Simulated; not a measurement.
## Electron–phonon scattering in NiPt in the L10 ordering

Aim: how strongly do electrons couple to phonons in NiPt in the L10 ordering, and what resistivity does that give?

Calculated with an electronic-structure code; DFT PBEsol, scalar-relativistic, plane waves, PAW.

The structure was built from a prototype and need not be the compound's stable phase.

### Step 1. The structure

Symmetry: P4/mmm, No. 123, tetragonal system. Conventional cell: a = 2.638 Å, b = 2.638 Å, c = 3.731 Å, α = 90.00°, β = 90.00°, γ = 90.00°. Nearest to Ni lie 4 Ni at 2.64 Å and 8 Pt at 2.64 Å. Pt has 4 Pt at 2.64 Å and 8 Ni at 2.64 Å nearest. Farther neighbours are not listed.

### Step 2. Relaxing cell and atoms

The structure is brought to rest under this functional.

input.yaml reads:

```yaml
crystal:
  lattice:
    - [2.63801, 0.0, 0.0]
    - [0.0, 2.63801, 0.0]
    - [0.0, 0.0, 3.73075]
  atoms:
    - { symbol: Ni, position: [0.0, 0.0, 0.0], spin: 0.68 }
    - { symbol: Pt, position: [0.5, 0.5, 0.5], spin: 0.28 }
kpoints:
  mp_grid: { grid: [12, 12, 8] }
hamiltonian:
  xc: pbesol
scf:
  occupations: { method: gaussian, width: 0.1 }
output:
  forces: true
  stress: true
  eigenvalues: true
  populations: true
  write_density: true
  write_potential: true
  elf: true
  volumetric_format: npy
magnetization:
  spin_polarized: true
relax:
  adjacent_minimum: "off"
  f_tol: 0.005
  max_steps: 80
  cell: { stress_tol: 0.05 }
```

Launch:

```console
dft run input.yaml --threads 4 --pin off --max-ram 8192MiB --backend cpu --events-out ev --progress --plain --runs-dir out
```

Numbers of over 12 decimals in the logs are rounded to 6 here.

The program printed:

```text
Engine: dft, aarch64-unknown-linux-gnu
Pseudopotentials: kind: paw
Pseudopotential: Ni, paw, valence charge 18, recommended cutoff 420 eV (normal), Ni.paw
Pseudopotential: Pt, paw, valence charge 18, recommended cutoff 420 eV (normal), Pt.paw
Functional definition: PBEsol
  exchange = pbesol_x
  correlation = pbesol_c
Crystal: 2 atoms, lattice volume = 25.963 Å³
Basis set: ecut = 420 eV, 513 PW (Γ), exchange–correlation on 36×36×50 points (8 copies of the dense FFT grid, shifted against one another)
Bands: 23, of which v1, the nominal top of the filled ones, is band 18 counted from 1 (17 counted from 0)
Symmetry: 16 space group operations
Space group: P4/mmm (ITA 123), of the structure as read, at distance tolerance 3.0e-5 Å
Magnetic group: BNS 123.339 (UNI 999), of the structure as read, at distance tolerance 3.0e-5 Å
k-points: 140 of 1152
Non-local potential: Ni, projectors of the file, l = 0: 3, l = 1: 2, l = 2: 3, l = 3: 1
Non-local potential: Pt, projectors of the file, l = 0: 3, l = 1: 2, l = 2: 2, l = 3: 1
PAW form: soft (Blöchl's): semilocal exchange-correlation on the pseudo side does not see the compensation charge
PAW frozen core: Ni, regenerated for the run's functional, and the local potential with it (the file was generated under x = pbe(κ = 0.804, μ = 0.219515), c = pbe(β = 0.066725))
PAW frozen core: Pt, regenerated for the run's functional, and the local potential with it (the file was generated under x = pbe(κ = 0.804, μ = 0.219515), c = pbe(β = 0.066725))
PAW one-centre angular grid: Ni, 590 points (default); XC on 64 Gauss nodes
PAW one-centre angular grid: Pt, 590 points (default); XC on 64 Gauss nodes
Initial density: superposition of atomic densities (chi_scale 0.1, normalization cell)
Starting moments: Σ|m| = 0.96 μB on 2 of 2 sites
Initial wavefunctions: pseudopotential atomic-orbital guess
Functional: x = pbesol(κ = 0.804, μ = 0.123457), c = pbesol(β = 0.046)
SCF iter   1: F=—  HF=-18188.036073 eV  |F-HF|=—  |Δ(HF+E_count)|=         —  Δρ=4.97e-2 (↑4.27e-2 ↓4.97e-2)  dr2=2.50e0  dr2_m=4.67e-2  M=0.957 μB ∫|m|=0.983 μB  β_m=0.30  ethr=3.10e-3  ⟨swp⟩=4.8  Hψ=23792  notcnv=0
Mixer restart at iter 1: flushing history
preconditioner: auto → none  [metal: Δε(μ)=0.003 eV  Ē_g=10.135 eV  σ=0.100 eV  W_gap=0.02  n_scr=6 (ndim 8)  ℏωp=32.6 eV  f_vac=0.000  D(μ)=3.88/eV (n_scr^D=58)  sad-step TF]
SCF iter   2: F=—  HF=-18188.261435 eV  |F-HF|=—  |Δ(HF+E_count)|=   2.25e-1  Δρ=3.70e-2 (↑3.60e-2 ↓3.70e-2)  dr2=1.82e0  dr2_m=1.69e-2  M=0.939 μB ∫|m|=0.975 μB  β_m=0.51  ethr=3.10e-3  ⟨swp⟩=2.0  Hψ=9843  notcnv=0  defer=121
SCF iter   3: F=—  HF=-18189.674887 eV  |F-HF|=—  |Δ(HF+E_count)|=    1.41e0  Δρ=8.51e-2 (↑5.82e-2 ↓8.51e-2)  dr2=4.32e0  dr2_m=5.09e-2  M=1.035 μB ∫|m|=1.087 μB  β_m=0.42  ethr=3.10e-3  ⟨swp⟩=3.6  Hψ=13799  notcnv=0  defer=122  recentre
SCF iter   4: F=—  HF=-18188.892549 eV  |F-HF|=—  |Δ(HF+E_count)|=   7.82e-1  Δρ=9.79e-3 (↑9.79e-3 ↓7.83e-3)  dr2=5.10e-2  dr2_m=1.70e-3  M=0.959 μB ∫|m|=1.022 μB  β_m=0.58  ethr=3.10e-3  ⟨swp⟩=2.5  Hψ=11856  notcnv=0  defer=131
SCF iter   5: F=—  HF=-18188.930505 eV  |F-HF|=—  |Δ(HF+E_count)|=         —  Δρ=5.40e-3 (↑5.40e-3 ↓3.03e-3)  dr2=8.18e-3  dr2_m=2.39e-3  M=1.004 μB ∫|m|=1.078 μB  β_m=0.58  ethr=1.42e-4  ⟨swp⟩=2.6  Hψ=12026  notcnv=0  defer=132
Mixer restart at iter 5: flushing history
SCF iter   6: F=—  HF=-18188.947005 eV  |F-HF|=—  |Δ(HF+E_count)|=   1.65e-2  Δρ=9.10e-3 (↑2.49e-3 ↓9.10e-3)  dr2=2.18e-2  dr2_m=4.70e-3  M=1.034 μB ∫|m|=1.113 μB  β_m=0.33  ethr=2.27e-5  ⟨swp⟩=2.0  Hψ=12170  notcnv=0  defer=133  recentre
SCF iter   7: F=—  HF=-18188.937798 eV  |F-HF|=—  |Δ(HF+E_count)|=   9.21e-3  Δρ=3.54e-3 (↑3.54e-3 ↓3.46e-3)  dr2=8.97e-3  dr2_m=3.82e-4  M=0.996 μB ∫|m|=1.074 μB  β_m=0.30  ethr=2.27e-5  ⟨swp⟩=2.3  Hψ=13175  notcnv=0  defer=133
SCF iter   8: F=—  HF=-18188.943086 eV  |F-HF|=—  |Δ(HF+E_count)|=   5.29e-3  Δρ=9.40e-4 (↑5.35e-4 ↓9.40e-4)  dr2=3.07e-4  dr2_m=6.08e-5  M=1.001 μB ∫|m|=1.083 μB  β_m=0.45  ethr=2.27e-5  ⟨swp⟩=1.9  Hψ=8412  notcnv=0  defer=131
SCF iter   9: F=—  HF=-18188.943920 eV  |F-HF|=—  |Δ(HF+E_count)|=   8.34e-4  Δρ=1.53e-3 (↑2.53e-4 ↓1.53e-3)  dr2=3.92e-4  dr2_m=1.72e-4  M=0.995 μB ∫|m|=1.078 μB  β_m=0.45  ethr=8.53e-7  ⟨swp⟩=1.9  Hψ=7209  notcnv=0  defer=131
SCF iter  10: F=—  HF=-18188.944104 eV  |F-HF|=—  |Δ(HF+E_count)|=   1.84e-4  Δρ=1.94e-4 (↑1.60e-4 ↓1.94e-4)  dr2=1.64e-5  dr2_m=1.48e-6  M=0.993 μB ∫|m|=1.076 μB  β_m=0.54  ethr=8.53e-7  ⟨swp⟩=2.0  Hψ=7915  notcnv=0  defer=132
SCF iter  11: F=—  HF=-18188.944118 eV  |F-HF|=—  |Δ(HF+E_count)|=   1.37e-5  Δρ=1.00e-4 (↑6.35e-5 ↓1.00e-4)  dr2=2.24e-7  dr2_m=1.57e-6  M=0.992 μB ∫|m|=1.076 μB  β_m=0.71  ethr=4.55e-8  ⟨swp⟩=2.2  Hψ=9666  notcnv=0  defer=132
SCF iter  12: F=—  HF=-18188.944119 eV  |F-HF|=—  |Δ(HF+E_count)|=   1.09e-6  Δρ=3.25e-5 (↑7.82e-6 ↓3.25e-5)  dr2=3.04e-7  dr2_m=4.04e-8  M=0.991 μB ∫|m|=1.075 μB  β_m=0.78  ethr=6.21e-10  ⟨swp⟩=2.3  Hψ=10885  notcnv=0  defer=132
SCF iter  13: F=—  HF=-18188.944119 eV  |F-HF|=—  |Δ(HF+E_count)|=   3.78e-8  Δρ=3.40e-6 (↑3.40e-6 ↓2.90e-6)  dr2=7.37e-10  dr2_m=2.21e-9  M=0.991 μB ∫|m|=1.075 μB  β_m=0.86  ethr=6.21e-10  ⟨swp⟩=2.0  Hψ=8109  notcnv=0  defer=132
SCF iter  14: F=-18188.944119 eV  HF=-18188.944119 eV  |F-HF|=5.82e-11  |Δ(HF+E_count)|=  6.04e-10  Δρ=5.54e-7 (↑1.52e-7 ↓5.54e-7)  dr2=7.04e-11  dr2_m=1.27e-11  M=0.991 μB ∫|m|=1.075 μB  ethr=2.05e-12  ⟨swp⟩=6.5  Hψ=35979  notcnv=0
SCF 1 converged in 14 iterations: F = -18188.944119 eV  dr2 = 7.04e-11
  greatest PAW one-centre occupation: 1.001 electrons in one spin orbital (limit 2), on the Ni atom at site 0 (counted from 0), in its partial waves of l = 1
relax step   1: F+E_penalty+E_count = -18188.94411909 eV  Δ(F+E_penalty+E_count) = +0.000e0 eV  max|allowed force component| = 1.913e-28 eV/Å  Δτ_max = 0.0000 Å  P = -1.666 GPa  Ω = 25.963 Å³  (14 SCF iters, dr2 threshold 1.00e-7 eV, accepted)
Crystal: 2 atoms, lattice volume = 25.726 Å³
Basis set: ecut = 420 eV, 505 PW (Γ), exchange–correlation on 36×36×50 points (8 copies of the dense FFT grid, shifted against one another)
Initial density: handed on by an earlier stage of this run
Starting moments: Σ|m| = 0.96 μB on 2 of 2 sites; this step starts from the density that it was given
Initial wavefunctions: those handed on with the density
iter 1 solved again at ethr=8.68e-6 eV; its pass at ethr=3.10e-3 eV (dr2=3.13e-3 eV) is discarded
[...]
relax step   4: F+E_penalty+E_count = -18188.96804204 eV  Δ(F+E_penalty+E_count) = -5.747e-5 eV  max|allowed force component| = 1.588e-29 eV/Å  Δτ_max = 0.0000 Å  P = +0.400 GPa  Ω = 25.646 Å³  energy of the carried Pulay correction = +8.893e-5 eV  (11 SCF iters, dr2 threshold 2.00e-7 eV, accepted)
[...]
relax step   5: F+E_penalty+E_count = -18188.96807777 eV  Δ(F+E_penalty+E_count) = -3.573e-5 eV  max|allowed force component| = 9.664e-30 eV/Å  Δτ_max = 0.0000 Å  P = +0.005 GPa  Ω = 25.687 Å³  energy of the carried Pulay correction = +7.311e-5 eV  (9 SCF iters, dr2 threshold 2.00e-7 eV, accepted)
Basis set: ecut = 420 eV, 511 PW (Γ), exchange–correlation on 36×36×48 points (8 copies of the dense FFT grid, shifted against one another)
Initial wavefunctions: pseudopotential atomic-orbital guess (no wavefunctions were taken with the density)
iter 1 solved again at ethr=7.61e-9 eV; its pass at ethr=3.10e-3 eV (dr2=2.74e-6 eV) is discarded
SCF iter   1: F=—  HF=-18188.967946 eV  |F-HF|=—  |Δ(HF+E_count)|=         —  Δρ=1.75e-4 (↑1.48e-4 ↓1.75e-4)  dr2=2.30e-6  dr2_m=7.56e-7  M=1.017 μB ∫|m|=1.094 μB  β_m=0.65  ethr=7.61e-9  ⟨swp⟩=3.5  Hψ=45156  notcnv=0
preconditioner: auto → none  [metal: Δε(μ)=0.005 eV  Ē_g=10.505 eV  σ=0.100 eV  W_gap=0.03  n_scr=2 (ndim 8)  ℏωp=32.8 eV  f_vac=0.000  D(μ)=3.35/eV (n_scr^D=48)]
SCF iter   2: F=—  HF=-18188.967953 eV  |F-HF|=—  |Δ(HF+E_count)|=   7.24e-6  Δρ=7.15e-5 (↑7.15e-5 ↓6.00e-5)  dr2=1.45e-6  dr2_m=2.18e-8  M=1.017 μB ∫|m|=1.094 μB  β_m=0.43  ethr=6.38e-9  ⟨swp⟩=2.0  Hψ=9034  notcnv=0
SCF iter   3: F=—  HF=-18188.967953 eV  |F-HF|=—  |Δ(HF+E_count)|=   5.22e-7  Δρ=5.56e-5 (↑4.56e-5 ↓5.56e-5)  dr2=5.15e-7  dr2_m=2.60e-8  M=1.017 μB ∫|m|=1.094 μB  β_m=0.39  ethr=4.02e-9  ⟨swp⟩=2.0  Hψ=10974  notcnv=0
SCF iter   4: F=—  HF=-18188.967954 eV  |F-HF|=—  |Δ(HF+E_count)|=   4.43e-7  Δρ=2.20e-5 (↑2.20e-5 ↓2.18e-5)  dr2=3.21e-8  dr2_m=9.24e-10  M=1.017 μB ∫|m|=1.094 μB  β_m=0.49  ethr=1.43e-9  ⟨swp⟩=1.6  Hψ=6687  notcnv=0
SCF iter   5: F=—  HF=-18188.967954 eV  |F-HF|=—  |Δ(HF+E_count)|=   2.21e-7  Δρ=1.37e-5 (↑1.13e-5 ↓1.37e-5)  dr2=1.28e-8  dr2_m=1.62e-8  M=1.017 μB ∫|m|=1.093 μB  β_m=0.75  ethr=8.90e-11  ⟨swp⟩=1.0  Hψ=6440  notcnv=0
SCF iter   6: F=—  HF=-18188.967954 eV  |F-HF|=—  |Δ(HF+E_count)|=   1.05e-7  Δρ=1.81e-5 (↑7.46e-6 ↓1.81e-5)  dr2=4.13e-8  dr2_m=3.59e-8  M=1.017 μB ∫|m|=1.093 μB  β_m=0.87  ethr=3.56e-11  ⟨swp⟩=1.6  Hψ=7148  notcnv=0  recentre
SCF iter   7: F=—  HF=-18188.967954 eV  |F-HF|=—  |Δ(HF+E_count)|=   7.85e-8  Δρ=8.34e-6 (↑4.01e-6 ↓8.34e-6)  dr2=1.32e-8  dr2_m=3.12e-9  M=1.017 μB ∫|m|=1.093 μB  β_m=0.68  ethr=3.56e-11  ⟨swp⟩=2.4  Hψ=11705  notcnv=0
SCF iter   8: F=—  HF=-18188.967954 eV  |F-HF|=—  |Δ(HF+E_count)|=   1.22e-9  Δρ=1.33e-6 (↑1.33e-6 ↓1.16e-6)  dr2=1.47e-10  dr2_m=3.77e-11  M=1.017 μB ∫|m|=1.093 μB  β_m=0.70  ethr=3.56e-11  ⟨swp⟩=2.4  Hψ=9511  notcnv=0
SCF iter   9: F=—  HF=-18188.967953 eV  |F-HF|=—  |Δ(HF+E_count)|=   1.61e-6  Δρ=7.83e-7 (↑5.87e-7 ↓7.83e-7)  dr2=8.77e-11  dr2_m=6.00e-11  M=1.017 μB ∫|m|=1.093 μB  β_m=0.76  ethr=1.00e-12  ⟨swp⟩=2.0  Hψ=9605  notcnv=0
SCF iter  10: F=—  HF=-18188.967953 eV  |F-HF|=—  |Δ(HF+E_count)|=  7.86e-10  Δρ=3.84e-7 (↑1.70e-7 ↓3.84e-7)  dr2=2.68e-11  dr2_m=1.45e-11  M=1.017 μB ∫|m|=1.093 μB  β_m=0.88  ethr=1.00e-12  ⟨swp⟩=2.0  Hψ=9223  notcnv=0
SCF iter  11: F=—  HF=-18188.967953 eV  |F-HF|=—  |Δ(HF+E_count)|=  9.09e-11  Δρ=4.42e-8 (↑4.42e-8 ↓2.96e-8)  dr2=6.92e-13  dr2_m=1.15e-13  M=1.017 μB ∫|m|=1.093 μB  β_m=0.94  ethr=1.00e-12  ⟨swp⟩=2.0  Hψ=7813  notcnv=0
SCF iter  12: F=—  HF=-18188.967953 eV  |F-HF|=—  |Δ(HF+E_count)|=  7.28e-12  Δρ=6.79e-8 (↑3.72e-8 ↓6.79e-8)  dr2=3.04e-13  dr2_m=6.31e-13  M=1.017 μB ∫|m|=1.093 μB  β_m=0.97  ethr=1.00e-12  ⟨swp⟩=1.0  Hψ=6440  notcnv=0
SCF iter  13: F=-18188.967953 eV  HF=-18188.967953 eV  |F-HF|=1.09e-11  |Δ(HF+E_count)|=  7.28e-12  Δρ=1.46e-7 (↑2.71e-8 ↓1.46e-7)  dr2=6.56e-12  dr2_m=1.01e-12  M=1.017 μB ∫|m|=1.093 μB  ethr=1.00e-12  ⟨swp⟩=3.0  Hψ=23361  notcnv=0
SCF 6 converged in 13 iterations: F = -18188.967953 eV  dr2 = 6.56e-12
relax step   6: F+E_penalty+E_count = -18188.96795251 eV  Δ(F+E_penalty+E_count) = +1.253e-4 eV  max|allowed force component| = 1.578e-29 eV/Å  Δτ_max = 0.0000 Å  P = +0.011 GPa  Ω = 25.687 Å³  stress off target by 1.11e-2 GPa  SCF on the basis re-selected at this cell (its energy is not comparable with the rows above)  (13 SCF iters)
basis re-selected at this cell: Δ(F+E_penalty+E_count) = +1.253e-4 eV, ΔP = +0.006 GPa vs the last step (what re-selecting the basis moved, of the pressure what is left beyond the Pulay correction that the steps carried, after the strain that the cell walked since its last selection, with what the two solves' SCF thresholds leave and, on support functions, any second-order correction that the steps lacked; it is no measure of the basis error at this ecutwfc). The dense FFT grid was sized anew with the basis: this SCF ran on 18×18×24 points, the steps before it on 18×18×25, so part of this shift can come from that change (see relax.cell in the input reference). [rest of the remark cut]
SCF converged after 13 iterations
Magnetization: 1.0168 μB (18.5084 up, 17.4916 down)
Absolute magnetization: 1.0935 μB (∫|ρ↑−ρ↓|, with the PAW one-centre terms)
Spin contamination: 0.0092 ħ² per cell (⟨S²⟩ above its minimum at these occupations)
Per-site moments (μB) at R_I (Å): [(0.712534, 1.074904), (0.333802, 1.074904)]
Free energy (F): -18188.967953 eV
Harris-Foulkes:  -18188.967953 eV  (|F-HF|=1.09e-11)
Internal energy: -18188.951222 eV  (E = F + TS)
E sigma→0 (E₀):  -18188.959587 eV
Entropy (-TS):   -0.016730 eV (-8.365 meV/atom)
Fermi energy:    21.322102 eV
--- Per-component energies (eV) ---
  E_band       = -392.761346
  E_kinetic    = 921.111585
  E_local      = -4954.286273  (includes V_loc(G=0)·N_el)
  E_nonlocal   = 841.184005
  E_hartree    = 2014.307812
  E_xc         = -345.245787
  E_vxc        = -412.301225  (∫ρ·V_xc dr)
  E_paw        = -10912.650275  (= ΣΔE_a)
  E_vpaw       = -817.085893  (= ΣTr[D̂ρ^β])
  E_aug_tail   = 0.000695  (compensation charges beyond the density's cutoff)
  E_ewald      = -5753.857255
  E_core_change = 0.484270  (= ΣΔE_core)
  E_smearing   = -0.016730  (= −TS)
  E_closure    = 0.000000  (closes the sum)
  Σ components = -18188.967953   (vs F -18188.967953, Δ=0.00e0)
--- Forces (eV/Å), atoms counted from 1 ---
  atom   1  Ni     0.00000000    -0.00000000     0.00000000
  atom   2  Pt     0.00000000     0.00000000     0.00000000
  max |Σ_I F_I| component: 3.16e-29 eV/Å
--- Stress (GPa, compression-positive) ---
        0.010708       0.000000       0.000000
        0.000000       0.010708       0.000000
        0.000000       0.000000       0.011109
  P = ⅓ Tr σ = 0.0108 GPa (0.108 kbar)
--- Band table (eV; the first three rows and the last of 280) ---
  k-point 0 ↑: bands = [... 14 lower, 19.6498, 20.1774, 21.1307, 21.2496, 21.2496, 24.0905, 32.1420, 33.2108, ... 1 higher]
  k-point 1 ↑: bands = [... 14 lower, 19.6939, 20.0920, 21.0544, 21.0544, 21.0793, 23.1301, 33.3406, 33.6533, ... 1 higher]
  k-point 2 ↑: bands = [... 14 lower, 19.8168, 19.8605, 20.5596, 20.5596, 20.9389, 21.2729, 34.8710, 34.8710, ... 1 higher]
  k-point 139 ↓: bands = [... 14 lower, 20.0793, 20.4041, 21.3162, 22.4380, 28.7872, 28.7872, 28.7919, 30.2303, ... 1 higher]
--- Relaxed structure (5 steps of the walk, 5 accepted, 1 SCFs on fresh bases) ---
  F+E_penalty+E_count = -18188.96795251 eV   max|allowed force component| = 1.578e-29 eV/Å   (the final SCF, on the basis selected at the relaxed cell)
  cell:  # Å, volume = 25.6872 Å³
    - [2.679303, 0, 0.0]
    - [0, 2.679303, 0.0]
    - [0.0, 0.0, 3.578275]
  atoms:
    - { symbol: Ni, position: [0.0, 0, 0.0] }
    - { symbol: Pt, position: [0.5, 0.5, 0.500000] }
--- Löwdin populations: 2 sites ---
  site symbol       q [e]    m [muB]
     0     Ni     17.6396     0.6878
     1     Pt     17.9834     0.3600
  spilling = 0.010472 (of n_electrons = 36.000000)
```

It took 20 s on 4 threads of Arm Neoverse V2, shared host; peak memory 0.45 GiB.

The steps of the relaxation:

```csv
step,energy less that of the first step (eV),largest force component (eV/Å),pressure (GPa),volume (Å³)
1,0.0000,0.0000,-1.67,25.96
2,-0.0209,0.0000,-0.11,25.73
3,-0.0239,0.0000,-0.38,25.73
4,-0.0239,0.0000,0.40,25.65
5,-0.0240,0.0000,0.00,25.69
6*,-0.0238,0.0000,0.01,25.69
```

Relaxation steps marked * repeat the geometry before them on a plane-wave basis chosen anew for their cell, so energy and pressure can jump there.

Forces are held to the 16 operations that the run works with; a distortion that breaks them can't arise in this run.

```csv
"conventional cell, symmetrised",before,after,change
a (Å),2.638,2.679,+1.6 %
b (Å),2.638,2.679,+1.6 %
c (Å),3.731,3.578,-4.1 %
volume (Å³/atom),12.98,12.84,-1.1 %
```

The relaxed structure:

```cif
data_structure
_symmetry_space_group_name_H-M 'P 1'
_symmetry_Int_Tables_number 1
_cell_length_a 2.6793
_cell_length_b 2.6793
_cell_length_c 3.5783
_cell_angle_alpha 90.000
_cell_angle_beta 90.000
_cell_angle_gamma 90.000
_cell_volume 25.69
loop_
_atom_site_label
_atom_site_type_symbol
_atom_site_fract_x
_atom_site_fract_y
_atom_site_fract_z
_atom_site_occupancy
Ni1 Ni 0.00000 0.00000 0.00000 1
Pt2 Pt 0.50000 0.50000 0.50000 1
```

Numbers from this step:

```
magnetization          : 1.017 μB
absolute magnetization : 1.094 μB
site moments           : 0.7125, 0.3338 μB
pressure               : 0.01084 GPa
volume per atom        : 12.84 Å³
metallic on mesh       : yes
gap on the k-mesh      : 0 eV
```

Spin density in the ac plane at fractional y = 0.000, with atoms of Ni within 0.2 Å of it.

Ten even steps from '0' (0.0 e/Å³) to '9' (3.0 e/Å³):
```
64100000000014
11100000000011
00000000000000
00000000000000
00000000000000
00000000000000
00000000000000
00000000000000
00000000000000
00000000000000
00000000000000
00000000000000
00000000000000
00000000000000
00000000000000
11100000000011
64100000000014
96200000000026
```
Columns run along a (2.7 Å), rows up along c (3.6 Å). Atoms in or near the plane, at fractional coordinates: Ni at (0.00, 0.00).

Valence density in the ac plane at fractional y = 0.000, with atoms of Ni within 0.2 Å of it. It is the smooth field of the valence electrons, not physical close to the nuclei.

Ten steps, logarithmic in the rise over the least value, from '0' (0 e/Å³) to '9' (61 e/Å³):
```
98641000001468
76421000001246
43210000000123
11100000000011
00000000000000
00000000000000
00000000000000
00000000000000
00000000000000
00000000000000
00000000000000
00000000000000
00000000000000
11100000000011
43210000000123
76421000001246
98641000001468
99742000002479
```
Columns run along a (2.7 Å), rows up along c (3.6 Å). Atoms in or near the plane, at fractional coordinates: Ni at (0.00, 0.00).

ELF in the ac plane at fractional y = 0.000, with atoms of Ni within 0.2 Å of it. It is the smooth field of the valence electrons, not physical close to the nuclei.

Ten even steps from '0' (0.15) to '9' (0.73):
```
87421001001247
54210001000124
32100012100012
11000122210001
00001222221000
00012222222100
00012222222100
00011222221100
00011222221100
00011222221100
00012222222100
00012222222100
00001222221000
11000122210001
32100012100012
54210001000124
87421001001247
98531001001358
```
Columns run along a (2.7 Å), rows up along c (3.6 Å). Atoms in or near the plane, at fractional coordinates: Ni at (0.00, 0.00).

The largest force is now zero by symmetry and the largest stress component 0.011 GPa.

### Step 3. Tight relaxation

No force is left; the cell is relaxed once more with another smearing and tight thresholds.

input.yaml reads:

```yaml
crystal:
  lattice:
    - [2.6793029123, 0.0, 0.0]
    - [0.0, 2.6793029123, 0.0]
    - [0.0, 0.0, 3.5782748151]
  atoms:
    - { symbol: Ni, position: [0.0, 0.0, 0.0], spin: 0.78 }
    - { symbol: Pt, position: [0.5, 0.5, 0.5], spin: 0.37 }
kpoints:
  mp_grid: { grid: [12, 12, 8] }
hamiltonian:
  xc: pbesol
scf:
  occupations: { method: gaussian, width: 0.15 }
output:
  forces: true
  stress: true
  eigenvalues: true
  populations: true
magnetization:
  spin_polarized: true
relax:
  adjacent_minimum: "off"
  f_tol: 0.001
  max_steps: 60
  cell: { stress_tol: 0.01 }
```

The program printed:

```text
[the first part of the log is left out]
  E_ewald      = -5754.009516
  E_core_change = 0.484270  (= ΣΔE_core)
  E_smearing   = -0.036457  (= −TS)
  E_closure    = -0.000000  (closes the sum)
  Σ components = -18188.978200   (vs F -18188.978200, Δ=0.00e0)
[...]
--- Stress (GPa, compression-positive) ---
        0.003865       0.000000       0.000000
        0.000000       0.003865      -0.000000
        0.000000      -0.000000       0.004823
  P = ⅓ Tr σ = 0.0042 GPa (0.042 kbar)
--- Band table (eV; the first three rows and the last of 280) ---
[...]
--- Relaxed structure (2 steps of the walk, 2 accepted, 1 SCFs on fresh bases) ---
[...]
cell:  # Å, volume = 25.6852 Å³
    - [2.679205, 0, 0]
    - [0, 2.679205, 0]
    - [0, 0, 3.578253]
  atoms:
    - { symbol: Ni, position: [0, 0, 0] }
    - { symbol: Pt, position: [0.500000, 0.500000, 0.500000] }
--- Löwdin populations: 2 sites ---
  site symbol       q [e]    m [muB]
     0     Ni     17.6402     0.6647
     1     Pt     17.9830     0.3425
  spilling = 0.010467 (of n_electrons = 36.000000)
```

The job ended after 8.8 s (4 threads; peak memory 0.45 GiB; 32 s of CPU time).

Little changed from the start: no atom moved by 0.005 Å and no cell edge by 0.1 %.

Numbers from this step:

```yaml
magnetization: 0.9772 μB
absolute_magnetization: 1.051 μB
site_moments: 0.6884, 0.3174 μB
pressure: 0.004185 GPa
```

The largest force is now zero by symmetry and the largest stress component 0.0048 GPa, small enough for phonons.

(Part 1 of 5 ends here.)

[Logs are printed without paths, hosts, clocks, repeated set-up lines and the standing remarks that a program may print on its own settings, such as how far it seeks lower states.]

[Hosts, paths, dates, database ids (printed as entryN), source tags and the programs' standing remarks are cut or masked in the printed files.]
